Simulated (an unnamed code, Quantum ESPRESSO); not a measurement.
# Calculated records

**Complex bands of BP, zinc blende type, lattice constant set to 4.637 Å**

The structure is cubic, space group F-43m (No. 216). The conventional cell has a = 4.637 Å, b = 4.637 Å, c = 4.637 Å, α = 90.00°, β = 90.00°, γ = 90.00°. B has 4 P at 2.01 Å nearest. Nearest to P lie 4 B at 2.01 Å. Farther neighbours are not listed.

```xyz
4
Lattice="3.2789 0.0000 0.0000 0.0000 3.2789 0.0000 0.0000 0.0000 4.6370" Properties=species:S:1:pos:R:3 pbc="T T T"
B     0.0000    0.0000    0.0000
P     1.6394    0.0000    1.1592
B     1.6394    1.6394    2.3185
P     0.0000    1.6394    3.4777
```

| Property | Result |
| --- | --- |
| method | plane-wave DFT, LDA, GBRV ultrasoft pseudopotentials (and 2 further levels or steps) |
| program | Quantum ESPRESSO 7.5 and the unnamed code |
| settings of one run | cutoff 40 Ry, fixed occupations, nbnd 12, SCF threshold 1.00e-9 Ry, gbrv-lda-1.5 potentials, 8×8×6 k-mesh |
| notes | A semilocal gap is too small, often by a third to a half and by more in narrow-gap crystals, so real barriers decay faster. |
| gap on the SCF mesh | 1.26 eV |
| smallest κ at mid-gap among the four k points, at the zone centre | 0.183 Å⁻¹ |
| peak of the smallest κ in the stop band at the zone centre | 0.209 Å⁻¹ |
| peak of the smallest κ in the stop band at (1/2, 0) | 0.288 Å⁻¹ |
| peak of the smallest κ in the stop band at (1/4, 0) | 0.287 Å⁻¹ |
| energy of the peak at the zone centre, over the highest filled level | 0.96 eV |
| peak at the zone centre by the unnamed code | 0.209 Å⁻¹ |

With a gap of 1.26 eV on the mesh, the smallest κ at mid-gap among the four k points, at the zone centre is 0.183 Å⁻¹ (LDA, GBRV ultrasoft). For a barrier with the Fermi level at mid-gap the slowest state found, at the zone centre, loses a factor of ten in probability every 6.3 Å or so.

Wall times in the study that this comes from, which may hold more runs than are used here (LDA, BP, 4 atoms):

| program | run | k-mesh | cutoff | hardware | wall time |
| --- | --- | --- | --- | --- | --- |
| unnamed code | SCF and transmission | 8×8×6 | 420 eV | 2 threads of Arm Neoverse N1, overloaded host | 28 s |

Each time is that of one step. Some steps read the files of earlier runs, which need not all be listed here.

[Logs are printed without paths, hosts, clocks, repeated set-up lines and the standing remarks that a program may print on its own settings, such as how far it seeks lower states.]

[Hosts, paths, dates, database ids (printed as entryN), source tags and the programs' standing remarks are cut or masked in the printed files.]

[Maps of the electrostatic potential energy from the unnamed code leave out the sawtooth potential of an applied field or a dipole correction, so their vacuum need not be flat; planar profiles and work functions include it.]
